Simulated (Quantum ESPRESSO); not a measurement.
# Band extrema and thermoelectric coefficients of ZrC (invented, zincblende type), part 2 of 6

How do electrons and holes move in ZrC (invented, zincblende type)? Find the band edges, their curvature and the transport coefficients against doping.

Quantum ESPRESSO 7.5; DFT PBE, scalar-relativistic, plane waves, PseudoDojo stringent norm-conserving pseudopotentials.

So far, gap on the ground-state mesh (eV): step 2 (a first look on a coarse mesh) 0.588.

## (3) Relaxing the structure

Gaps and masses hang on the geometry, which is therefore relaxed at this level first.

File relax.in:

```
&control
   calculation = 'vc-relax'
   prefix = 'x'
   outdir = './tmp'
   pseudo_dir = './pseudo'
   tprnfor = .true.
   tstress = .true.
   forc_conv_thr = 2.0d-05
   etot_conv_thr = 1.0d-07
   nstep = 40
/
&system
   ibrav = 0
   nat = 2
   ntyp = 2
   ecutwfc = 82.0
   occupations = 'fixed'
   nbnd = 10
/
&electrons
   conv_thr = 1.0d-11
   mixing_beta = 0.7
   electron_maxstep = 100
/
&ions
/
&cell
   press_conv_thr = 0.1
/
ATOMIC_SPECIES
 Zr     91.2240  Zr.upf
 C      12.0110  C.upf
CELL_PARAMETERS angstrom
     0.000000000    2.840560000    2.840560000
     2.840560000    0.000000000    2.840560000
     2.840560000    2.840560000    0.000000000
ATOMIC_POSITIONS crystal
 Zr     0.000000000   0.000000000   0.000000000
 C      0.250000000   0.250000000   0.250000000
K_POINTS automatic
 10 10 10 0 0 0
```

Run with:

```sh
$ OMP_NUM_THREADS=1 mpirun -n 4 pw.x -nk 4 -in relax.in > relax.out
```

The log of the run:

```text
[banner, memory and clock lines left out]
Program PWSCF v.7.5

     Message from routine setup:
     using ibrav=0 with symmetry is DISCOURAGED, use correct ibrav instead

     G-vector sticks info

     bravais-lattice index     =            0
     lattice parameter (alat)  =       7.5913  a.u.
     unit-cell volume          =     309.3417 (a.u.)^3
     number of atoms/cell      =            2
     number of atomic types    =            2
     number of electrons       =        16.00
     number of Kohn-Sham states=           10
     kinetic-energy cutoff     =      82.0000  Ry
     charge density cutoff     =     328.0000  Ry
     scf convergence threshold =      1.0E-11
     mixing beta               =       0.7000
     number of iterations used =            8  plain     mixing
     energy convergence thresh.=      1.0E-07
     force convergence thresh. =      2.0E-05
     press convergence thresh. =      1.0E-01
     Exchange-correlation= PBE
                           (   1   4   3   4   0   0   0)
     nstep                     =           40

     celldm(1)=   7.591329  celldm(2)=   0.000000  celldm(3)=   0.000000
     celldm(4)=   0.000000  celldm(5)=   0.000000  celldm(6)=   0.000000

     crystal axes: (cart. coord. in units of alat)
               a(1) = (   0.000000   0.707107   0.707107 )
               a(2) = (   0.707107   0.000000   0.707107 )
               a(3) = (   0.707107   0.707107   0.000000 )

     reciprocal axes: (cart. coord. in units 2 pi/alat)
               b(1) = ( -0.707107  0.707107  0.707107 )
               b(2) = (  0.707107 -0.707107  0.707107 )
               b(3) = (  0.707107  0.707107 -0.707107 )

     PseudoPot. # 1 for Zr read from file:
     ./pseudo/Zr.upf
     Pseudo is Norm-conserving + core correction, Zval = 12.0
     Using radial grid of 1622 points,  6 beta functions with:
                l(1) =   0
                l(2) =   0
                l(3) =   1
                l(4) =   1
                l(5) =   2
                l(6) =   2

     PseudoPot. # 2 for C  read from file:
     ./pseudo/C.upf
     Pseudo is Norm-conserving + core correction, Zval =  4.0
     Using radial grid of 1248 points,  4 beta functions with:
                l(1) =   0
                l(2) =   0
                l(3) =   1
                l(4) =   1

     atomic species   valence    mass     pseudopotential
     Zr               12.00    91.22400     Zr( 1.00)
     C                 4.00    12.01100     C ( 1.00)

     24 Sym. Ops. (no inversion) found

   Cartesian axes

     site n.     atom                  positions (alat units)
         1        Zr     tau(   1) = (   0.0000000   0.0000000   0.0000000  )
         2        C      tau(   2) = (   0.3535534   0.3535534   0.3535534  )

     number of k points=    47
                       cart. coord. in units 2pi/alat
        k(    1) = (   0.0000000   0.0000000   0.0000000), wk =   0.0020000
        k(    2) = (   0.0707107   0.0707107  -0.0707107), wk =   0.0160000
        k(    3) = (   0.1414214   0.1414214  -0.1414214), wk =   0.0160000
        k(    4) = (   0.2121320   0.2121320  -0.2121320), wk =   0.0160000
        k(    5) = (   0.2828427   0.2828427  -0.2828427), wk =   0.0160000
        k(    6) = (  -0.3535534  -0.3535534   0.3535534), wk =   0.0080000
        k(    7) = (   0.1414214  -0.0000000   0.0000000), wk =   0.0120000
        k(    8) = (   0.2121320   0.0707107  -0.0707107), wk =   0.0480000
        k(    9) = (   0.2828427   0.1414214  -0.1414214), wk =   0.0480000
        k(   10) = (   0.3535534   0.2121320  -0.2121320), wk =   0.0480000
        k(   11) = (  -0.2828427  -0.4242641   0.4242641), wk =   0.0480000
        k(   12) = (  -0.2121320  -0.3535534   0.3535534), wk =   0.0480000
        k(   13) = (  -0.1414214  -0.2828427   0.2828427), wk =   0.0480000
        k(   14) = (  -0.0707107  -0.2121320   0.2121320), wk =   0.0480000
        k(   15) = (   0.0000000  -0.1414214   0.1414214), wk =   0.0240000
        k(   16) = (   0.2828427  -0.0000000   0.0000000), wk =   0.0120000
[...]
Dense  grid:    30923 G-vectors     FFT dimensions: (  45,  45,  45)

     Initial potential from superposition of free atoms

     starting charge      15.9976, renormalised to      16.0000
     Starting wfcs are   14 randomized atomic wfcs

     per-process dynamical memory:    30.8 Mb

     Self-consistent Calculation

     iteration #  1     ecut=    82.00 Ry     beta= 0.70
     Davidson diagonalization with overlap
     ethr =  1.00E-02,  avg # of iterations =  2.1

     total energy              =    -112.59764489 Ry
     estimated scf accuracy    <       1.10951118 Ry

     iteration #  2     ecut=    82.00 Ry     beta= 0.70
     Davidson diagonalization with overlap
     ethr =  6.93E-03,  avg # of iterations =  4.9

     total energy              =    -112.68389303 Ry
     estimated scf accuracy    <       3.92007966 Ry

     iteration #  3     ecut=    82.00 Ry     beta= 0.70
     Davidson diagonalization with overlap
     ethr =  6.93E-03,  avg # of iterations =  4.0

     total energy              =    -113.20296159 Ry
     estimated scf accuracy    <       0.05235337 Ry

     iteration #  4     ecut=    82.00 Ry     beta= 0.70
     Davidson diagonalization with overlap
     ethr =  3.27E-04,  avg # of iterations =  4.4

     total energy              =    -113.22447015 Ry
     estimated scf accuracy    <       0.00913367 Ry

     iteration #  5     ecut=    82.00 Ry     beta= 0.70
     Davidson diagonalization with overlap
     ethr =  5.71E-05,  avg # of iterations =  5.3

     total energy              =    -113.22337421 Ry
     estimated scf accuracy    <       0.04213934 Ry

     iteration #  6     ecut=    82.00 Ry     beta= 0.70
     Davidson diagonalization with overlap
     ethr =  5.71E-05,  avg # of iterations =  4.0

     total energy              =    -113.22619581 Ry
     estimated scf accuracy    <       0.00284962 Ry

     iteration #  7     ecut=    82.00 Ry     beta= 0.70
     Davidson diagonalization with overlap
     ethr =  1.78E-05,  avg # of iterations =  4.2

     total energy              =    -113.22703893 Ry
     estimated scf accuracy    <       0.00023078 Ry

     iteration #  8     ecut=    82.00 Ry     beta= 0.70
     Davidson diagonalization with overlap
     ethr =  1.44E-06,  avg # of iterations =  4.3

     total energy              =    -113.22708404 Ry
     estimated scf accuracy    <       0.00001223 Ry

     iteration #  9     ecut=    82.00 Ry     beta= 0.70
     Davidson diagonalization with overlap
     ethr =  7.65E-08,  avg # of iterations =  5.1

[...]
atomic species   valence    mass     pseudopotential
     Zr               12.00    91.22400     Zr( 1.00)
     C                 4.00    12.01100     C ( 1.00)

     24 Sym. Ops. (no inversion) found

   Cartesian axes

     site n.     atom                  positions (alat units)
         1        Zr     tau(   1) = (   0.0000000  -0.0000000  -0.0000000  )
         2        C      tau(   2) = (   0.3168703   0.3168703   0.3168703  )

     number of k points=    47
                       cart. coord. in units 2pi/alat
[...]
k(   40) = (   0.0000000  -0.3155866   0.4733799), wk =   0.0480000
        k(   41) = (  -0.1577933  -0.6311731   0.7889664), wk =   0.0480000
        k(   42) = (  -0.0788966  -0.5522765   0.7100698), wk =   0.0960000
        k(   43) = (  -0.0000000  -0.4733799   0.6311731), wk =   0.0480000
        k(   44) = (  -0.7889664   0.1577933   0.0000000), wk =   0.0240000
        k(   45) = (  -0.1577933  -0.4733799   0.7889664), wk =   0.0480000
        k(   46) = (  -0.0788966  -0.3944832   0.7100698), wk =   0.0480000
        k(   47) = (  -0.7889664   0.3155866   0.0000000), wk =   0.0240000

     Dense  grid:    22227 G-vectors     FFT dimensions: (  40,  40,  40)

     Initial potential from superposition of free atoms

     starting charge      15.9976, renormalised to      16.0000
     Starting wfcs are   14 randomized atomic wfcs

     per-process dynamical memory:    23.6 Mb

     Self-consistent Calculation

[...]
c_bands:  1 eigenvalues not converged
     c_bands:  1 eigenvalues not converged
     c_bands:  2 eigenvalues not converged
     c_bands:  1 eigenvalues not converged
[...]
total energy              =    -113.32530017 Ry
[...]
iteration # 13     ecut=    82.00 Ry     beta= 0.70
     Davidson diagonalization with overlap
     ethr =  8.00E-11,  avg # of iterations =  2.0

     total energy              =    -113.32530017 Ry
     estimated scf accuracy    <          7.2E-10 Ry

     iteration # 14     ecut=    82.00 Ry     beta= 0.70
     Davidson diagonalization with overlap
     ethr =  4.48E-12,  avg # of iterations =  4.6

     total energy              =    -113.32530017 Ry
     estimated scf accuracy    <          6.9E-11 Ry

     iteration # 15     ecut=    82.00 Ry     beta= 0.70
     Davidson diagonalization with overlap
     ethr =  4.32E-13,  avg # of iterations =  2.9

     total energy              =    -113.32530017 Ry
     estimated scf accuracy    <          7.2E-13 Ry

     iteration # 16     ecut=    82.00 Ry     beta= 0.70
     Davidson diagonalization with overlap
     ethr =  1.00E-13,  avg # of iterations =  2.7

     total energy              =    -113.32530017 Ry
     estimated scf accuracy    <          6.5E-12 Ry

     iteration # 17     ecut=    82.00 Ry     beta= 0.70
     Davidson diagonalization with overlap
     ethr =  1.00E-13,  avg # of iterations =  1.0

     total energy              =    -113.32530017 Ry
     estimated scf accuracy    <          2.5E-12 Ry

     iteration # 18     ecut=    82.00 Ry     beta= 0.70
     Davidson diagonalization with overlap
     ethr =  1.00E-13,  avg # of iterations =  1.0

     total energy              =    -113.32530017 Ry
     estimated scf accuracy    <          5.1E-13 Ry

     iteration # 19     ecut=    82.00 Ry     beta= 0.70
     Davidson diagonalization with overlap
     ethr =  1.00E-13,  avg # of iterations =  1.0

     total energy              =    -113.32530017 Ry
     estimated scf accuracy    <          1.9E-13 Ry

     iteration # 20     ecut=    82.00 Ry     beta= 0.70
     Davidson diagonalization with overlap
     ethr =  1.00E-13,  avg # of iterations =  1.0

     End of self-consistent calculation

          k = 0.0000 0.0000 0.0000 (  2741 PWs)   bands (ev):

[...]
k = 0.1578-0.0000 0.0000 (  2770 PWs)   bands (ev):

[...]
k = 0.3156 0.1578-0.1578 (  2802 PWs)   bands (ev):

[...]
k = 0.3945 0.2367-0.2367 (  2791 PWs)   bands (ev):

[...]
k = 0.0000-0.1578 0.1578 (  2772 PWs)   bands (ev):

[...]
k = 0.3156-0.0000 0.0000 (  2790 PWs)   bands (ev):

[...]
k = 0.3945 0.0789-0.0789 (  2801 PWs)   bands (ev):

[...]
k = 0.4734 0.1578-0.1578 (  2773 PWs)   bands (ev):

[...]
k = 0.0000-0.3156 0.3156 (  2804 PWs)   bands (ev):

[...]
k = 0.4734 0.0000-0.0000 (  2794 PWs)   bands (ev):

[...]
k = 0.5523 0.0789-0.0789 (  2795 PWs)   bands (ev):

[...]
k = 0.6312-0.0000 0.0000 (  2790 PWs)   bands (ev):

[...]
k = 0.0000-0.6312 0.6312 (  2812 PWs)   bands (ev):

[...]
k =-0.7890 0.0000-0.0000 (  2778 PWs)   bands (ev):

[...]
k = 0.3156 0.1578 0.0000 (  2800 PWs)   bands (ev):

[...]
k = 0.3945 0.2367-0.0789 (  2784 PWs)   bands (ev):

[...]
k = 0.4734 0.1578-0.0000 (  2796 PWs)   bands (ev):

[...]
k =-0.2367-0.5523 0.7101 (  2793 PWs)   bands (ev):

[...]
k =-0.1578-0.4734 0.6312 (  2794 PWs)   bands (ev):

[...]
k =-0.0789-0.3945 0.5523 (  2782 PWs)   bands (ev):

[...]
k = 0.0000-0.3156 0.4734 (  2790 PWs)   bands (ev):

   -37.1731 -15.4423 -15.2978 -15.1995   2.2778   8.1530   8.9005   9.6598
    12.8113  14.1238

          k =-0.1578-0.6312 0.7890 (  2797 PWs)   bands (ev):

   -37.1660 -15.4900 -15.2851 -15.2596   2.4856   7.4213   9.9353  10.4439
    11.7239  14.6354

          k =-0.0789-0.5523 0.7101 (  2797 PWs)   bands (ev):

   -37.1629 -15.4855 -15.3308 -15.2638   2.5750   7.7269   9.8563  10.6188
    11.4919  14.1765

          k =-0.0000-0.4734 0.6312 (  2799 PWs)   bands (ev):

   -37.1633 -15.4543 -15.3734 -15.2478   2.5646   8.1156   9.4555  10.4486
    11.5330  13.9441

          k =-0.7890 0.1578 0.0000 (  2806 PWs)   bands (ev):

   -37.1617 -15.5159 -15.3000 -15.2785   2.5999   7.3906  10.4351  10.7678
    11.3637  14.4136

          k =-0.1578-0.4734 0.7890 (  2781 PWs)   bands (ev):

   -37.1648 -15.4628 -15.3397 -15.2521   2.5252   8.0679   9.2161  10.4637
    11.8516  13.8889

          k =-0.0789-0.3945 0.7101 (  2790 PWs)   bands (ev):

   -37.1628 -15.4537 -15.3648 -15.2637   2.5811   8.2267   9.2368  10.6571
    11.4406  13.9031

          k =-0.7890 0.3156 0.0000 (  2782 PWs)   bands (ev):

   -37.1616 -15.4646 -15.3531 -15.2806   2.6148   7.9910   9.6406  10.7324
    11.2982  13.8649

     highest occupied, lowest unoccupied level (ev):    10.7812   11.2713

!    total energy              =    -113.32530017 Ry
     estimated scf accuracy    <          3.4E-14 Ry

     The total energy is the sum of the following terms:
     one-electron contribution =     -22.91398642 Ry
     hartree contribution      =      18.09830458 Ry
     xc contribution           =     -24.26776932 Ry
     ewald contribution        =     -84.24184901 Ry

     convergence has been achieved in  20 iterations

     Forces acting on atoms (cartesian axes, Ry/au):

     atom    1 type  1   force =     0.00000000   -0.00000000    0.00000000
     atom    2 type  2   force =    -0.00000000   -0.00000000   -0.00000000

     Total force =     0.000000     Total SCF correction =     0.000000

     Computing stress (Cartesian axis) and pressure

          total   stress  (Ry/bohr**3)                   (kbar)     P=       -0.46
  -0.00000313  -0.00000000   0.00000000           -0.46       -0.00        0.00
  -0.00000000  -0.00000313   0.00000000           -0.00       -0.46        0.00
   0.00000000  -0.00000000  -0.00000313            0.00       -0.00       -0.46

     XML data file, charge density, pseudopotentials, collected wavefunctions
```

It took 65 s on 4 MPI ranks of Arm Neoverse V2, shared host; peak memory 0.08 GiB; 4.3 min of CPU time.

The steps of the relaxation:

| step | energy less that of the first step (eV) | largest force (eV/Å) | volume (Å³) |
| --- | --- | --- | --- |
| 1 | 0.0000 | 0.0000 | 45.84 |
| 2 | -0.8217 | 0.0000 | 40.14 |
| 3 | -1.3334 | 0.0000 | 32.50 |
| 4 | -1.3366 | 0.0000 | 33.16 |
| 5 | -1.3369 | 0.0000 | 33.00 |
| 6 | -1.3369 | 0.0000 | 33.00 |
| 7 | -1.3362 | 0.0000 | 33.00 |

| conventional cell, symmetrised | before | after | change |
| --- | --- | --- | --- |
| a (Å) | 5.681 | 5.092 | -10.4 % |
| b (Å) | 5.681 | 5.092 | -10.4 % |
| c (Å) | 5.681 | 5.092 | -10.4 % |
| volume (Å³/atom) | 22.92 | 16.50 | -28.0 % |

Final coordinates:

```xyz
2
Lattice="0.0000 2.5458 2.5458 2.5458 0.0000 2.5458 2.5458 2.5458 0.0000" Properties=species:S:1:pos:R:3 pbc="T T T"
Zr    0.0000    0.0000    0.0000
C     1.2729    1.2729    1.2729
```

This step gave:

```
free energy                  : -1541.8693 eV
energy per atom              : -770.9346 eV
volume per atom              : 16.50 Å³
pressure                     : -0.04600 GPa
gap on the ground-state mesh : 0.4901 eV
```

The cell shrank by 28.0 % in volume.

(Part 2 of 6 ends here.)

[Launcher and loader lines and one remark on files are left out of these logs.]

[Logs are printed without paths, hosts, clocks, repeated set-up lines and the standing remarks that a program may print on its own settings, such as how far it seeks lower states.]

[Hosts, paths, dates, database ids (printed as entryN), source tags and the programs' standing remarks are cut or masked in the printed files.]
